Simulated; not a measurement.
# 1 ML Co on Nb(001), 2 substrate layers: which magnetic order is lowest

Does 1 ML Co on Nb(001), 2 substrate layers prefer parallel or opposed moments?

Calculated with an electronic-structure code; PBE; plane-wave spin-polarised DFT, collinear, PAW, relaxation of atoms; PAW set soft_1.

Report form: the programs' logs are mostly left out.

### Step 1. The starting structure

The cell holds 3 atoms: 2 Nb and 1 Co. Its edges and angles: a = 3.328 Å, b = 3.328 Å, c = 16.969 Å, α = 90.0°, β = 90.0°, γ = 90.0°. pseudomorphic film on a typed substrate lattice, hard-sphere layer spacings, unrelaxed, 14 A of vacuum. Vacuum lies along c.

As a file:

```cif
data_structure
_symmetry_space_group_name_H-M 'P 1'
_symmetry_Int_Tables_number 1
_cell_length_a 3.3279
_cell_length_b 3.3279
_cell_length_c 16.9694
_cell_angle_alpha 90.000
_cell_angle_beta 90.000
_cell_angle_gamma 90.000
_cell_volume 187.93
loop_
_atom_site_label
_atom_site_type_symbol
_atom_site_fract_x
_atom_site_fract_y
_atom_site_fract_z
_atom_site_occupancy
Nb1 Nb 0.00000 0.00000 0.41251 1
Nb2 Nb 0.50000 0.50000 0.51056 1
Co3 Co 0.00000 0.00000 0.58749 1
```

### Step 2. Coarse relaxation

The atoms that the input leaves free are moved downhill until their forces fall under the threshold; the cell stays fixed.

The input, input.yaml:

```yaml
crystal:
  lattice:
    - [3.3279, 0.0, 0.0]
    - [0.0, 3.3279, 0.0]
    - [0.0, 0.0, 16.969379]
  atoms:
    - { symbol: Nb, position: [0.0, 0.0, 0.412508] }
    - { symbol: Nb, position: [0.5, 0.5, 0.510564] }
    - { symbol: Co, position: [0.0, 0.0, 0.587492], spin: 2.0 }
magnetization:
  spin_polarized: true
kpoints:
  mp_grid: { grid: [8, 8, 1] }
hamiltonian:
  xc: pbe
  pseudopotentials: { kind: paw, paw: { folder: soft_1 } }
scf:
  occupations: { method: fermi_dirac, width: 0.05 }
  lower_state_search: "off"
relax:
  adjacent_minimum: "off"
  f_tol: 0.05
  max_steps: 40
```

Run with:

```console
dft run input.yaml --threads 4 --pin off --max-ram 8192MiB --backend cpu --events-out ev --progress --plain --runs-dir out
```

Wall time 19 s (4 threads of Arm Neoverse V2, shared host); peak memory 0.51 GiB; 71 s of CPU time.

Step by step:

```tsv
step	energy less that of the first step (eV)	largest force component (eV/Å)
1	0.0000	1.1006
2	-0.3008	1.0415
3	-0.3082	1.2557
4	-0.3949	0.1482
5	-0.3965	0.0295
```

The run keeps the 8 symmetry operations that it works with, so distortions that break them were not tested.

The atoms that moved most (Å):

```tsv
atom	dx	dy	dz	length
Co3	0.000	0.000	-0.289	0.289
Nb1	0.000	0.000	0.212	0.212
Nb2	0.000	0.000	0.077	0.077
```

The relaxed structure:

```
Nb Co
1.0
     3.32790    0.00000    0.00000
     0.00000    3.32790    0.00000
     0.00000    0.00000   16.96938
Nb Co
2 1
Direct
  0.00000 0.00000 0.42502
  0.50000 0.50000 0.51508
  0.00000 0.00000 0.57046
```

The relaxation ends 132 meV an atom lower, with a largest force component of 0.029 eV/Å.

### Step 3. Relaxing the structure

Starting from the last geometry, the atoms are relaxed further.

input.yaml, the sections that differ from step 2:

```yaml
crystal:
  lattice:
    - [3.3279, 0.0, 0.0]
    - [0.0, 3.3279, 0.0]
    - [0.0, 0.0, 16.969379]
  atoms:
    - { symbol: Nb, position: [0.0, 0.0, 0.42501942] }
    - { symbol: Nb, position: [0.5, 0.5, 0.51508055] }
    - { symbol: Co, position: [0.0, 0.0, 0.57046403], spin: 2.0 }
kpoints:
  mp_grid: { grid: [10, 10, 1] }
relax:
  adjacent_minimum: "off"
  f_tol: 0.01
  max_steps: 60
# magnetization, hamiltonian, scf: as in step 2
```

Elapsed: 21 s, on 4 threads; peak memory 0.54 GiB.

Relaxation path:

```tsv
step	energy less that of the first step (eV)	largest force component (eV/Å)
1	0.0000	0.1231
2	-0.0010	0.0527
3	-0.0011	0.0136
4	-0.0011	0.0008
```

Forces are held to the 8 operations that the run works with; a distortion that breaks them can't arise in this run.

The atoms that moved most (Å):

```tsv
atom	dx	dy	dz	length
Nb2	0.000	0.000	0.010	0.010
Nb1	0.000	0.000	-0.010	0.010
```

The relaxed structure:

```xyz
3
Lattice="3.3279 0.0000 0.0000 0.0000 3.3279 0.0000 0.0000 0.0000 16.9694" Properties=species:S:1:pos:R:3
Nb    0.0000    0.0000    7.2023
Nb    1.6640    1.6640    8.7507
Co    0.0000    0.0000    9.6804
```

The relaxation ends 0.4 meV an atom lower, with a largest force component of 8.0e-4 eV/Å.

### Step 4. Order 1, typed as ferro +

A self-consistent run from these starting moments shows which magnetic state they lead to.

All moments start parallel, the simplest order.

input.yaml, the sections that differ from step 3:

```yaml
crystal:
  lattice:
    - [3.3279, 0.0, 0.0]
    - [0.0, 3.3279, 0.0]
    - [0.0, 0.0, 16.969379]
  atoms:
    - { symbol: Nb, position: [0.0, 0.0, 0.42442709] }
    - { symbol: Nb, position: [0.5, 0.5, 0.51567585] }
    - { symbol: Co, position: [0.0, 0.0, 0.57046106], spin: 2.0 }
scf:
  occupations: { method: fermi_dirac, width: 0.05 }
checkpoint:
  write: ground.run
  compress: false
  write_wavefunctions: false
  write_every: 100000
# magnetization, kpoints, hamiltonian: as in step 3
# relax: removed
```

The job ended after 6.2 s (4 threads; peak memory 0.51 GiB; 24 s of CPU time).

The site moment vanishes on all atoms.

The run ends non-magnetic by the rule used here (no moment over 0.15 μB; the largest is 0.000).

### Step 5. Run 2 (antiferro q=(1/2,1/2,0) +−)

Wavevectors q are in fractions of the reciprocal vectors of the first cell as typed.

Now an order with opposed moments, at the same cutoff and smearing.

This order needs a doubled cell of 6 atoms.

input.yaml, the sections that differ from step 4:

```yaml
crystal:
  lattice:
    - [6.6558, 0.0, 0.0]
    - [3.3279, 3.3279, 0.0]
    - [0.0, 0.0, 16.969379]
  atoms:
    - { symbol: Nb, position: [0.0, 0.0, 0.42442709] }
    - { symbol: Nb, position: [0.5, 0.0, 0.42442709] }
    - { symbol: Nb, position: [0.0, 0.5, 0.51567585] }
    - { symbol: Nb, position: [0.5, 0.5, 0.51567585] }
    - { symbol: Co, position: [0.0, 0.0, 0.57046106], spin: 2.0 }
    - { symbol: Co, position: [0.5, 0.0, 0.57046106], spin: -2.0 }
kpoints:
  mp_grid: { grid: [5, 10, 1] }
output:
  write_density: true
  write_potential: true
  elf: true
  volumetric_format: npy
# magnetization, hamiltonian, scf, checkpoint: as in step 4
```

Elapsed: 1.7 min, on 4 threads; peak memory 1.1 GiB; 6.6 min of CPU time.

The site moment vanishes on all atoms.

The run ends non-magnetic by the rule used here (no moment over 0.15 μB; the largest is 0.000).

### Step 6. Results

| Item | Value |
| --- | --- |
| lowest state found | non-magnetic |
| starts that kept a moment | 0 of 2 |

What this shows: None of the 2 starts keeps a moment, so these runs find no magnetism at this level; orders in larger cells may still exist. The runs' energies spread over under 0.001 meV an atom.

To bear in mind: Only free energies at a smearing of 0.05 eV are compared; with states at the Fermi level the differences shift at zero width. Only the starts of this study were tried; further patterns, canted and longer-period orders are not in the ranking.

[Logs and program files are shortened in this print: banners, set-up blocks, solver, clock and traceback lines can be left out without a mark of their own.]

[Logs are printed without paths, hosts, clocks, repeated set-up lines and the standing remarks that a program may print on its own settings, such as how far it seeks lower states.]

[Hosts, paths, dates, database ids (printed as entryN), source tags and the programs' standing remarks are cut or masked in the printed files.]

[Where a cell is said to come from a database of computed structures, the database is the Materials Project.]
